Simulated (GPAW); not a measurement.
## Cl/Cu(100): work function by functional and basis

How far do functional and basis move the work function of Cl/Cu(100)?

Program: GPAW 26.7.0. Level of theory: GPAW, PAW setups; slab in vacuum, relaxation, in the first sound run; inputs show where later runs differ. Results are calculated unless marked as measured.

### 1. Starting point

The cell holds 5 atoms: 4 Cu and 1 Cl. Cell: a = 2.553 Å, b = 2.553 Å, c = 21.012 Å, α = 90.0°, β = 90.0°, γ = 90.0°. Vacuum lies along c.

### 2. Relaxation

The atoms are relaxed first, since the surface dipole, and with it the work function, follows the positions of the outer layers. The lowest 2 atoms are held at bulk positions and keep their forces.

Input file run.py:

```python
import json
import numpy as np
from ase import Atoms
from ase.constraints import FixAtoms
from ase.optimize import BFGS
from gpaw import GPAW, PW

slab = Atoms(
    ['Cu', 'Cu', 'Cu', 'Cu', 'Cl'],
    positions=[
        [1.27633, 1.27633, 7.00000],
        [0.00000, 0.00000, 8.80500],
        [1.27633, 1.27633, 10.61000],
        [0.00000, 0.00000, 12.41500],
        [1.27633, 1.27633, 14.01220]],
    cell=[[2.55266, 0.0, 0.0], [0.0, 2.55266, 0.0], [0.0, 0.0, 21.0122]],
    pbc=[True, True, False])

slab.calc = GPAW(mode=PW(400), xc='PBE', kpts={'size': (12, 12, 1), 'gamma': True},
                 occupations={'name': 'fermi-dirac', 'width': 0.1}, nbands='160%',
                 convergence={'density': 1e-05}, maxiter=200,
                 poissonsolver={'dipolelayer': 'xy'},
                 symmetry={'tolerance': 1e-3, 'extra_ids': [1, 1, 0, 0, 0]}, txt='slab.txt')
result = {}
slab.set_constraint(FixAtoms([0, 1]))
path = []
opt = BFGS(slab, maxstep=0.2)
opt.attach(lambda: path.append((slab.get_potential_energy(), slab.positions.tolist(), slab.get_forces().tolist())))
result['relaxed'] = bool(opt.run(fmax=0.03, steps=40))
result['path'] = path
energy = slab.get_potential_energy()
fermi = slab.calc.get_fermi_level()
v = slab.calc.get_electrostatic_potential().mean((0, 1)) - fermi
n = slab.calc.get_pseudo_density().mean((0, 1))
L = slab.cell[2, 2]
z = np.arange(len(v)) * L / len(v)
low, high = slab.positions[:, 2].min(), slab.positions[:, 2].max()
below, above = np.interp([low - 4.8, high + 4.8], z, v)
slopes = [np.interp(x, z, np.gradient(v, z)) for x in (low - 4.8, high + 4.8)]
eps = np.array([[slab.calc.get_eigenvalues(k, s) for k in range(len(slab.calc.get_ibz_k_points()))]
                for s in range(slab.calc.get_number_of_spins())]) - fermi
top, bottom = eps[eps < 0].max(), eps[eps > 0].min()
dipole = slab.get_dipole_moment()[2]
print(f'energy {energy:.4f} eV, Fermi level {fermi:.4f} eV, dipole {dipole:.5f} e A')
print(f'potential 4.8 A off the faces, from the Fermi level: lower {below:.4f} eV, upper {above:.4f} eV')
print(f'slope of the potential there: lower {slopes[0]:.5f}, upper {slopes[1]:.5f} eV/A')
print(f'nearest levels on the mesh: {top:.4f} and {bottom:.4f} eV')
print('magnetic moment', round(slab.get_magnetic_moment(), 3))
result.update(energy=energy, fermi=fermi, dipole=dipole, below=below, above=above, slopes=slopes, edges=[top, bottom],
              z=z.tolist(), v=v.tolist(), n=n.tolist(), positions=slab.positions.tolist(),
              forces=slab.get_forces(apply_constraint=False).tolist(), moments=slab.get_magnetic_moments().tolist())
json.dump(result, open('result.json', 'w'))
```

The run is started by

```
$ OMP_NUM_THREADS=1 OPENBLAS_NUM_THREADS=1 python run.py
```

What it wrote:

```text
Step          Energy          fmax
BFGS:    0      -14.135396        1.589496
BFGS:    1      -14.187912        1.384306
BFGS:    2      -14.355490        0.617221
BFGS:    3      -14.388402        0.420763
BFGS:    4      -14.407884        0.422977
BFGS:    5      -14.417901        0.444518
BFGS:    6      -14.425856        0.397156
BFGS:    7      -14.434141        0.330884
BFGS:    8      -14.444493        0.516460
BFGS:    9      -14.457989        0.638023
BFGS:   10      -14.471957        0.621716
BFGS:   11      -14.485080        0.487677
BFGS:   12      -14.497513        0.283207
BFGS:   13      -14.507477        0.137058
BFGS:   14      -14.511605        0.056318
BFGS:   15      -14.513266        0.065733
BFGS:   16      -14.514033        0.025607
energy -14.4837 eV, Fermi level 1.0241 eV, dipole -0.03844 e A
potential 4.8 A off the faces, from the Fermi level: lower 4.4545 eV, upper 5.5230 eV
slope of the potential there: lower -0.00058, upper 0.00012 eV/A
nearest levels on the mesh: -0.0311 and 0.1132 eV
magnetic moment 0.0
```

Elapsed: 21 min, on 1 thread of Arm Neoverse V1, shared host; peak memory 0.21 GiB.

This run has no spin polarisation, although Cu can carry a moment.

Relaxation path:

```csv
step,energy less that of the first step (eV),largest force (eV/Å)
1,0.0000,1.5895
2,-0.0528,1.3843
3,-0.2234,0.6172
4,-0.2584,0.4208
5,-0.2802,0.4230
6,-0.2915,0.4445
7,-0.3000,0.3972
8,-0.3083,0.3309
9,-0.3182,0.5165
10,-0.3310,0.6380
11,-0.3441,0.6217
12,-0.3566,0.4877
13,-0.3687,0.2832
14,-0.3787,0.1371
15,-0.3831,0.0563
16,-0.3848,0.0657
17,-0.3855,0.0256
```

The atoms that moved most (Å):

```csv
atom,dx,dy,dz,length
Cl5,0.000,0.000,0.904,0.904
Cu3,0.000,0.000,0.054,0.054
Cu4,0.000,0.000,0.046,0.046
```

The relaxed structure:

```
Cu Cl
1.0
     2.55266    0.00000    0.00000
     0.00000    2.55266    0.00000
     0.00000    0.00000   21.01220
Cu Cl
4 1
Cartesian
  1.2763 1.2763 7.0000
  0.0000 0.0000 8.8050
  1.2763 1.2763 10.6638
  0.0000 0.0000 12.4612
  1.2763 1.2763 14.9165
```

Numbers from this step:

```
dipole along the normal                    : -0.03844 e·Å
levels nearest the Fermi level on the mesh : -0.03106, 0.1132 eV from the Fermi level
upper work function                        : 5.523 eV
lower work function                        : 4.454 eV
```

The electrostatic potential energy of an electron (without an applied field's), less the Fermi level, planar mean oscillates, so the rows of the table below give means over windows of 1.82 Å about each position, cut where the curve ends. Its maxima inside the range that stand out by 2 % of the span (Å: eV): 7.9: -1.61, 9.8: -1.19, 11.6: -1.55, 13.7: 2.26. Its minima: 7.0: -15.8, 8.8: -16.1, 10.6: -15.9, 12.4: -16.0, 14.9: -26.7.

Table of electrostatic potential energy of an electron (without an applied field's), less the Fermi level, planar mean by z; means over each step:

```csv
z (Å),"electrostatic potential energy of an electron (without an applied field's), less the Fermi level, planar mean (eV)"
0.91,4.51
2.73,4.45
4.55,4.31
6.37,-4.88
8.19,-8.07
10.01,-7.67
11.83,-8.09
13.65,-2.21
15.47,-8.10
17.29,5.45
19.11,5.52
```

The pseudo valence density, planar mean oscillates, so the rows of the table below give means over windows of 1.82 Å about each position, cut where the curve ends. Its maxima inside the range that stand out by 2 % of the span (Å: e/Å³): 7.1: 2.03, 8.8: 2.12, 10.7: 2.07, 12.4: 2.11, 15.2: 0.687. Its minima: 7.9: 0.304, 9.6: 0.291, 11.6: 0.312, 13.5: 0.124.

The pseudo valence density, planar mean by z; means over each step:

```csv
z (Å),"pseudo valence density, planar mean (e/Å³)"
2.73,5.1e-5
4.55,0.00567
6.37,0.723
8.19,0.927
10.01,0.909
11.83,0.934
13.65,0.375
15.47,0.420
17.29,0.00531
19.11,1.2e-5
```

The relaxation lowered the energy of the cell by 0.385 eV (energies extrapolated to zero smearing; the optimiser's log prints free energies). The largest force left on a free atom is 0.026 eV/Å.

### 3. The slab's potential

The work function is the vacuum plateau of the electrostatic potential less the Fermi level; a dipole layer lets the two faces have plateaus of their own.

This step: GPAW, PAW setups; slab in vacuum (GPAW 26.7.0).

Changes to run.py since step 2:

```diff
@@ -3,4 +3,2 @@
 from ase import Atoms
-from ase.constraints import FixAtoms
-from ase.optimize import BFGS
 from gpaw import GPAW, PW
@@ -12,5 +10,5 @@
         [0.00000, 0.00000, 8.80500],
-        [1.27633, 1.27633, 10.61000],
-        [0.00000, 0.00000, 12.41500],
-        [1.27633, 1.27633, 14.01220]],
+        [1.27633, 1.27633, 10.66377],
+        [-0.00000, 0.00000, 12.46118],
+        [1.27633, 1.27633, 14.91650]],
     cell=[[2.55266, 0.0, 0.0], [0.0, 2.55266, 0.0], [0.0, 0.0, 21.0122]],
@@ -22,10 +20,4 @@
                  poissonsolver={'dipolelayer': 'xy'},
-                 symmetry={'tolerance': 1e-3, 'extra_ids': [1, 1, 0, 0, 0]}, txt='slab.txt')
+                 symmetry={'tolerance': 1e-3}, txt='slab.txt')
 result = {}
-slab.set_constraint(FixAtoms([0, 1]))
-path = []
-opt = BFGS(slab, maxstep=0.2)
-opt.attach(lambda: path.append((slab.get_potential_energy(), slab.positions.tolist(), slab.get_forces().tolist())))
-result['relaxed'] = bool(opt.run(fmax=0.03, steps=40))
-result['path'] = path
 energy = slab.get_potential_energy()
```

What it wrote:

```text
energy -14.4837 eV, Fermi level 1.0240 eV, dipole -0.03847 e A
potential 4.8 A off the faces, from the Fermi level: lower 4.4548 eV, upper 5.5230 eV
slope of the potential there: lower -0.00059, upper 0.00010 eV/A
nearest levels on the mesh: -0.0311 and 0.1132 eV
magnetic moment 0.0
```

It took 1.8 min on 1 thread; peak memory 0.21 GiB.

This step gave:

```
dipole along the normal : -0.03847 e·Å
lower work function     : 4.455 eV
```

Electrostatic potential energy of an electron (without an applied field's), less the Fermi level, planar mean against z:

```csv
z (Å),"electrostatic potential energy of an electron (without an applied field's), less the Fermi level, planar mean (eV)"
0.0,4.99
0.5,4.46
1.0,4.46
1.5,4.46
2.0,4.45
2.5,4.45
3.0,4.45
3.5,4.45
4.0,4.44
4.5,4.40
5.0,4.24
5.5,3.69
6.0,1.69
6.5,-5.68
7.0,-15.7
7.5,-5.98
8.0,-1.94
8.5,-11.1
9.0,-13.8
9.5,-2.68
10.0,-3.08
10.5,-14.4
11.0,-10.3
11.5,-1.73
12.0,-6.93
12.5,-15.8
13.0,-5.17
13.5,1.49
14.0,1.38
14.5,-10.5
15.0,-25.5
15.5,-3.91
16.0,3.80
16.5,5.22
17.0,5.47
17.5,5.51
18.0,5.52
18.5,5.52
19.0,5.52
19.5,5.52
20.0,5.52
20.5,5.52
```

The pseudo valence density, planar mean oscillates, so the rows of the table below give means over windows of 1.82 Å about each position, cut where the curve ends. Its maxima inside the range that stand out by 2 % of the span (Å: e/Å³): 7.1: 2.03, 8.8: 2.12, 10.7: 2.07, 12.4: 2.11, 15.2: 0.687. Its minima: 7.9: 0.304, 9.6: 0.291, 11.6: 0.312, 13.5: 0.124.

The pseudo valence density, planar mean by z; means over each step:

```csv
z (Å),"pseudo valence density, planar mean (e/Å³)"
2.73,5.1e-5
4.55,0.00567
6.37,0.723
8.19,0.927
10.01,0.909
11.83,0.934
13.65,0.375
15.47,0.420
17.29,0.00531
19.11,1.2e-5
```

Force by atom:

```csv
atom,x (eV/Å),y (eV/Å),z (eV/Å),size
Cu1,0.0000,0.0000,0.0782,0.0782
Cu2,0.0000,0.0000,-0.0730,0.0730
Cu3,0.0000,0.0000,-0.0254,0.0254
Cu4,0.0000,0.0000,0.0157,0.0157
Cl5,0.0000,0.0000,0.0054,0.0054
```

The potential is flat to 5.9e-4 eV/Å where it is read, so the vacuum is wide enough.

### 4. Self-consistent run: xc = "revPBE"

The same geometry under revPBE, to see how far the functional moves the levels against the vacuum.

Changes to run.py since step 3:

```diff
@@ -16,3 +16,3 @@
 
-slab.calc = GPAW(mode=PW(400), xc='PBE', kpts={'size': (12, 12, 1), 'gamma': True},
+slab.calc = GPAW(mode=PW(400), xc='revPBE', kpts={'size': (12, 12, 1), 'gamma': True},
                  occupations={'name': 'fermi-dirac', 'width': 0.1}, nbands='160%',
```

What it wrote:

```text
energy -12.6716 eV, Fermi level 1.1422 eV, dipole -0.04029 e A
potential 4.8 A off the faces, from the Fermi level: lower 4.2969 eV, upper 5.4156 eV
slope of the potential there: lower -0.00073, upper 0.00016 eV/A
nearest levels on the mesh: -0.0279 and 0.1173 eV
magnetic moment 0.0
```

Elapsed: 2 min, on 1 thread; peak memory 0.21 GiB.

Numbers from this step:

* dipole along the normal: -0.04029 e·Å
* levels nearest the Fermi level on the mesh: -0.02794, 0.1173 eV from the Fermi level
* upper work function: 5.416 eV
* lower work function: 4.297 eV

The electrostatic potential energy of an electron (without an applied field's), less the Fermi level, planar mean oscillates, so the rows of the table below give means over windows of 1.82 Å about each position, cut where the curve ends. Its maxima inside the range that stand out by 2 % of the span (Å: eV): 7.9: -1.73, 9.8: -1.31, 11.6: -1.67, 13.7: 2.14. Its minima: 7.0: -15.9, 8.8: -16.2, 10.6: -16.0, 12.4: -16.1, 14.9: -26.8.

The electrostatic potential energy of an electron (without an applied field's), less the Fermi level, planar mean by z; means over each step:

```csv
z (Å),"electrostatic potential energy of an electron (without an applied field's), less the Fermi level, planar mean (eV)"
0.91,4.35
2.73,4.30
4.55,4.15
6.37,-4.99
8.19,-8.18
10.01,-7.78
11.83,-8.20
13.65,-2.32
15.47,-8.17
17.29,5.34
19.11,5.42
```

Table of pseudo valence density, planar mean by z:

```csv
z (Å),"pseudo valence density, planar mean (e/Å³)"
3.5,1.7e-4
4.0,6.1e-4
4.5,0.00210
5.0,0.00787
5.5,0.0287
6.0,0.105
6.5,0.566
7.0,1.97
7.5,0.575
8.0,0.326
8.5,1.19
9.0,1.61
9.5,0.361
10.0,0.385
10.5,1.75
11.0,1.08
11.5,0.327
12.0,0.658
12.5,1.97
13.0,0.484
13.5,0.124
14.0,0.238
14.5,0.630
15.0,0.645
15.5,0.488
16.0,0.119
16.5,0.0197
17.0,0.00360
17.5,6.8e-4
18.0,1.3e-4
```

Force by atom:

```csv
atom,x (eV/Å),y (eV/Å),z (eV/Å),size
Cu1,0.000,0.000,-0.086,0.086
Cu2,0.000,0.000,-0.065,0.065
Cu3,0.000,0.000,-0.036,0.036
Cu4,0.000,0.000,0.105,0.105
Cl5,0.000,0.000,0.083,0.083
```

The upper face's work function is 5.416 eV, against 5.523 eV in the first plane-wave PBE run at this geometry.

### 5. Self-consistent run: xc = "vdW-DF2"

The same geometry under vdW-DF2, to see how far the functional moves the levels against the vacuum (the van der Waals functionals take revPBE setups).

Changes to run.py since step 4:

```diff
@@ -16,3 +16,3 @@
 
-slab.calc = GPAW(mode=PW(400), xc='revPBE', kpts={'size': (12, 12, 1), 'gamma': True},
+slab.calc = GPAW(mode=PW(400), xc='vdW-DF2', kpts={'size': (12, 12, 1), 'gamma': True},
                  occupations={'name': 'fermi-dirac', 'width': 0.1}, nbands='160%',
```

What it wrote:

```text
energy -267.7447 eV, Fermi level 0.8545 eV, dipole -0.04035 e A
potential 4.8 A off the faces, from the Fermi level: lower 4.8189 eV, upper 5.9400 eV
slope of the potential there: lower -0.00147, upper 0.00031 eV/A
nearest levels on the mesh: -0.0710 and 0.0736 eV
magnetic moment 0.0
```

Run time: 2 min. Hardware: 1 thread; peak memory 0.29 GiB.

This step gave:

- dipole along the normal: -0.04035 e·Å
- levels nearest the Fermi level on the mesh: -0.07098, 0.07358 eV from the Fermi level
- upper work function: 5.940 eV
- lower work function: 4.819 eV

The electrostatic potential energy of an electron (without an applied field's), less the Fermi level, planar mean by z:

z (Å), electrostatic potential energy of an electron (without an applied field's), less the Fermi level, planar mean (eV) and a bar from the least value:
```
      0.0        5.4 #############################
      0.5        4.8 #############################
      1.0        4.8 #############################
      1.5        4.8 #############################
      2.0        4.8 #############################
      2.5        4.8 #############################
      3.0        4.8 #############################
      3.5        4.8 #############################
      4.0        4.8 #############################
      4.5        4.7 #############################
      5.0        4.5 #############################
      5.5        3.9 ############################
      6.0        1.8 ##########################
      6.5       -5.6 ###################
      7.0      -15.7 #########
      7.5       -6.2 ##################
      8.0       -2.2 ######################
      8.5      -11.3 #############
      9.0      -13.9 ###########
      9.5       -2.9 #####################
     10.0       -3.3 #####################
     10.5      -14.5 ##########
     11.0      -10.4 ##############
     11.5       -2.0 ######################
     12.0       -7.1 #################
     12.5      -15.8 #########
     13.0       -5.2 ###################
     13.5        1.4 ##########################
     14.0        1.4 ##########################
     14.5      -10.3 ##############
     15.0      -25.3 
     15.5       -3.7 #####################
     16.0        4.1 ############################
     16.5        5.6 ##############################
     17.0        5.9 ##############################
     17.5        5.9 ##############################
     18.0        5.9 ##############################
     18.5        5.9 ##############################
     19.0        5.9 ##############################
     19.5        5.9 ##############################
     20.0        5.9 ##############################
     20.5        5.9 ##############################
```

The upper face's work function is 5.940 eV, against 5.523 eV in the first plane-wave PBE run at this geometry.

### 6. Self-consistent run: xc = "LDA"

The same geometry under LDA, to see how far the functional moves the levels against the vacuum.

Changes to run.py since step 5:

```diff
@@ -16,3 +16,3 @@
 
-slab.calc = GPAW(mode=PW(400), xc='vdW-DF2', kpts={'size': (12, 12, 1), 'gamma': True},
+slab.calc = GPAW(mode=PW(400), xc='LDA', kpts={'size': (12, 12, 1), 'gamma': True},
                  occupations={'name': 'fermi-dirac', 'width': 0.1}, nbands='160%',
```

What it wrote:

```text
energy -18.6466 eV, Fermi level 0.6700 eV, dipole -0.03491 e A
potential 4.8 A off the faces, from the Fermi level: lower 4.8189 eV, upper 5.7883 eV
slope of the potential there: lower -0.00044, upper 0.00012 eV/A
nearest levels on the mesh: -0.0224 and 0.1086 eV
magnetic moment 0.0
```

Elapsed: 92 s, on 1 thread; peak memory 0.21 GiB.

This step gave:

```
dipole along the normal                    : -0.03491 e·Å
levels nearest the Fermi level on the mesh : -0.02237, 0.1086 eV from the Fermi level
upper work function                        : 5.788 eV
```

The upper face's work function is 5.788 eV, against 5.523 eV in the first plane-wave PBE run at this geometry.

### 7. OptPBE vdW: xc = "optPBE-vdW"

The same geometry under optPBE-vdW, to see how far the functional moves the levels against the vacuum (the van der Waals functionals take revPBE setups).

Changes to run.py since step 6:

```diff
@@ -16,3 +16,3 @@
 
-slab.calc = GPAW(mode=PW(400), xc='LDA', kpts={'size': (12, 12, 1), 'gamma': True},
+slab.calc = GPAW(mode=PW(400), xc='optPBE-vdW', kpts={'size': (12, 12, 1), 'gamma': True},
                  occupations={'name': 'fermi-dirac', 'width': 0.1}, nbands='160%',
```

What it wrote:

```text
energy -62.8290 eV, Fermi level 0.9359 eV, dipole -0.04088 e A
potential 4.8 A off the faces, from the Fermi level: lower 4.6055 eV, upper 5.7407 eV
slope of the potential there: lower -0.00080, upper 0.00015 eV/A
nearest levels on the mesh: -0.0531 and 0.0093 eV
magnetic moment 0.0
```

The job ended after 2.4 min (1 thread; peak memory 0.29 GiB).

This step gave:

| Quantity | Value |
| --- | --- |
| dipole along the normal | -0.04088 e·Å |
| levels nearest the Fermi level on the mesh | -0.05314, 0.009260 eV from the Fermi level |
| upper work function | 5.741 eV |
| lower work function | 4.606 eV |

The upper face's work function is 5.741 eV, against 5.523 eV in the first plane-wave PBE run at this geometry.

### 8. Self-consistent run: xc = "RPBE"

The same geometry under RPBE, to see how far the functional moves the levels against the vacuum.

Changes to run.py since step 7:

```diff
@@ -16,3 +16,3 @@
 
-slab.calc = GPAW(mode=PW(400), xc='optPBE-vdW', kpts={'size': (12, 12, 1), 'gamma': True},
+slab.calc = GPAW(mode=PW(400), xc='RPBE', kpts={'size': (12, 12, 1), 'gamma': True},
                  occupations={'name': 'fermi-dirac', 'width': 0.1}, nbands='160%',
```

What it wrote:

```text
energy -12.2961 eV, Fermi level 1.1687 eV, dipole -0.04115 e A
potential 4.8 A off the faces, from the Fermi level: lower 4.2718 eV, upper 5.4143 eV
slope of the potential there: lower -0.00067, upper 0.00010 eV/A
nearest levels on the mesh: -0.0271 and 0.1185 eV
magnetic moment 0.0
```

Wall time 2 min (1 thread); peak memory 0.21 GiB.

Numbers from this step:

| Quantity | Value |
| --- | --- |
| dipole along the normal | -0.04115 e·Å |
| levels nearest the Fermi level on the mesh | -0.02708, 0.1185 eV from the Fermi level |
| upper work function | 5.414 eV |
| lower work function | 4.272 eV |

The electrostatic potential energy of an electron (without an applied field's), less the Fermi level, planar mean oscillates, so the rows of the table below give means over windows of 1.82 Å about each position, cut where the curve ends. Its maxima inside the range that stand out by 2 % of the span (Å: eV): 7.9: -1.78, 9.8: -1.36, 11.6: -1.72, 13.7: 2.09. Its minima: 7.0: -15.9, 8.8: -16.2, 10.6: -16.0, 12.4: -16.2, 14.9: -26.8.

Table of electrostatic potential energy of an electron (without an applied field's), less the Fermi level, planar mean by z; means over each step:

```csv
z (Å),"electrostatic potential energy of an electron (without an applied field's), less the Fermi level, planar mean (eV)"
0.91,4.33
2.73,4.27
4.55,4.12
6.37,-5.04
8.19,-8.22
10.01,-7.82
11.83,-8.24
13.65,-2.36
15.47,-8.18
17.29,5.34
19.11,5.41
```

The upper face's work function is 5.414 eV, against 5.523 eV in the first plane-wave PBE run at this geometry.

[end of part 1 of 2]

[Logs are printed without paths, hosts, clocks, repeated set-up lines and the standing remarks that a program may print on its own settings, such as how far it seeks lower states.]

[Hosts, paths, dates, database ids (printed as entryN), source tags and the programs' standing remarks are cut or masked in the printed files.]
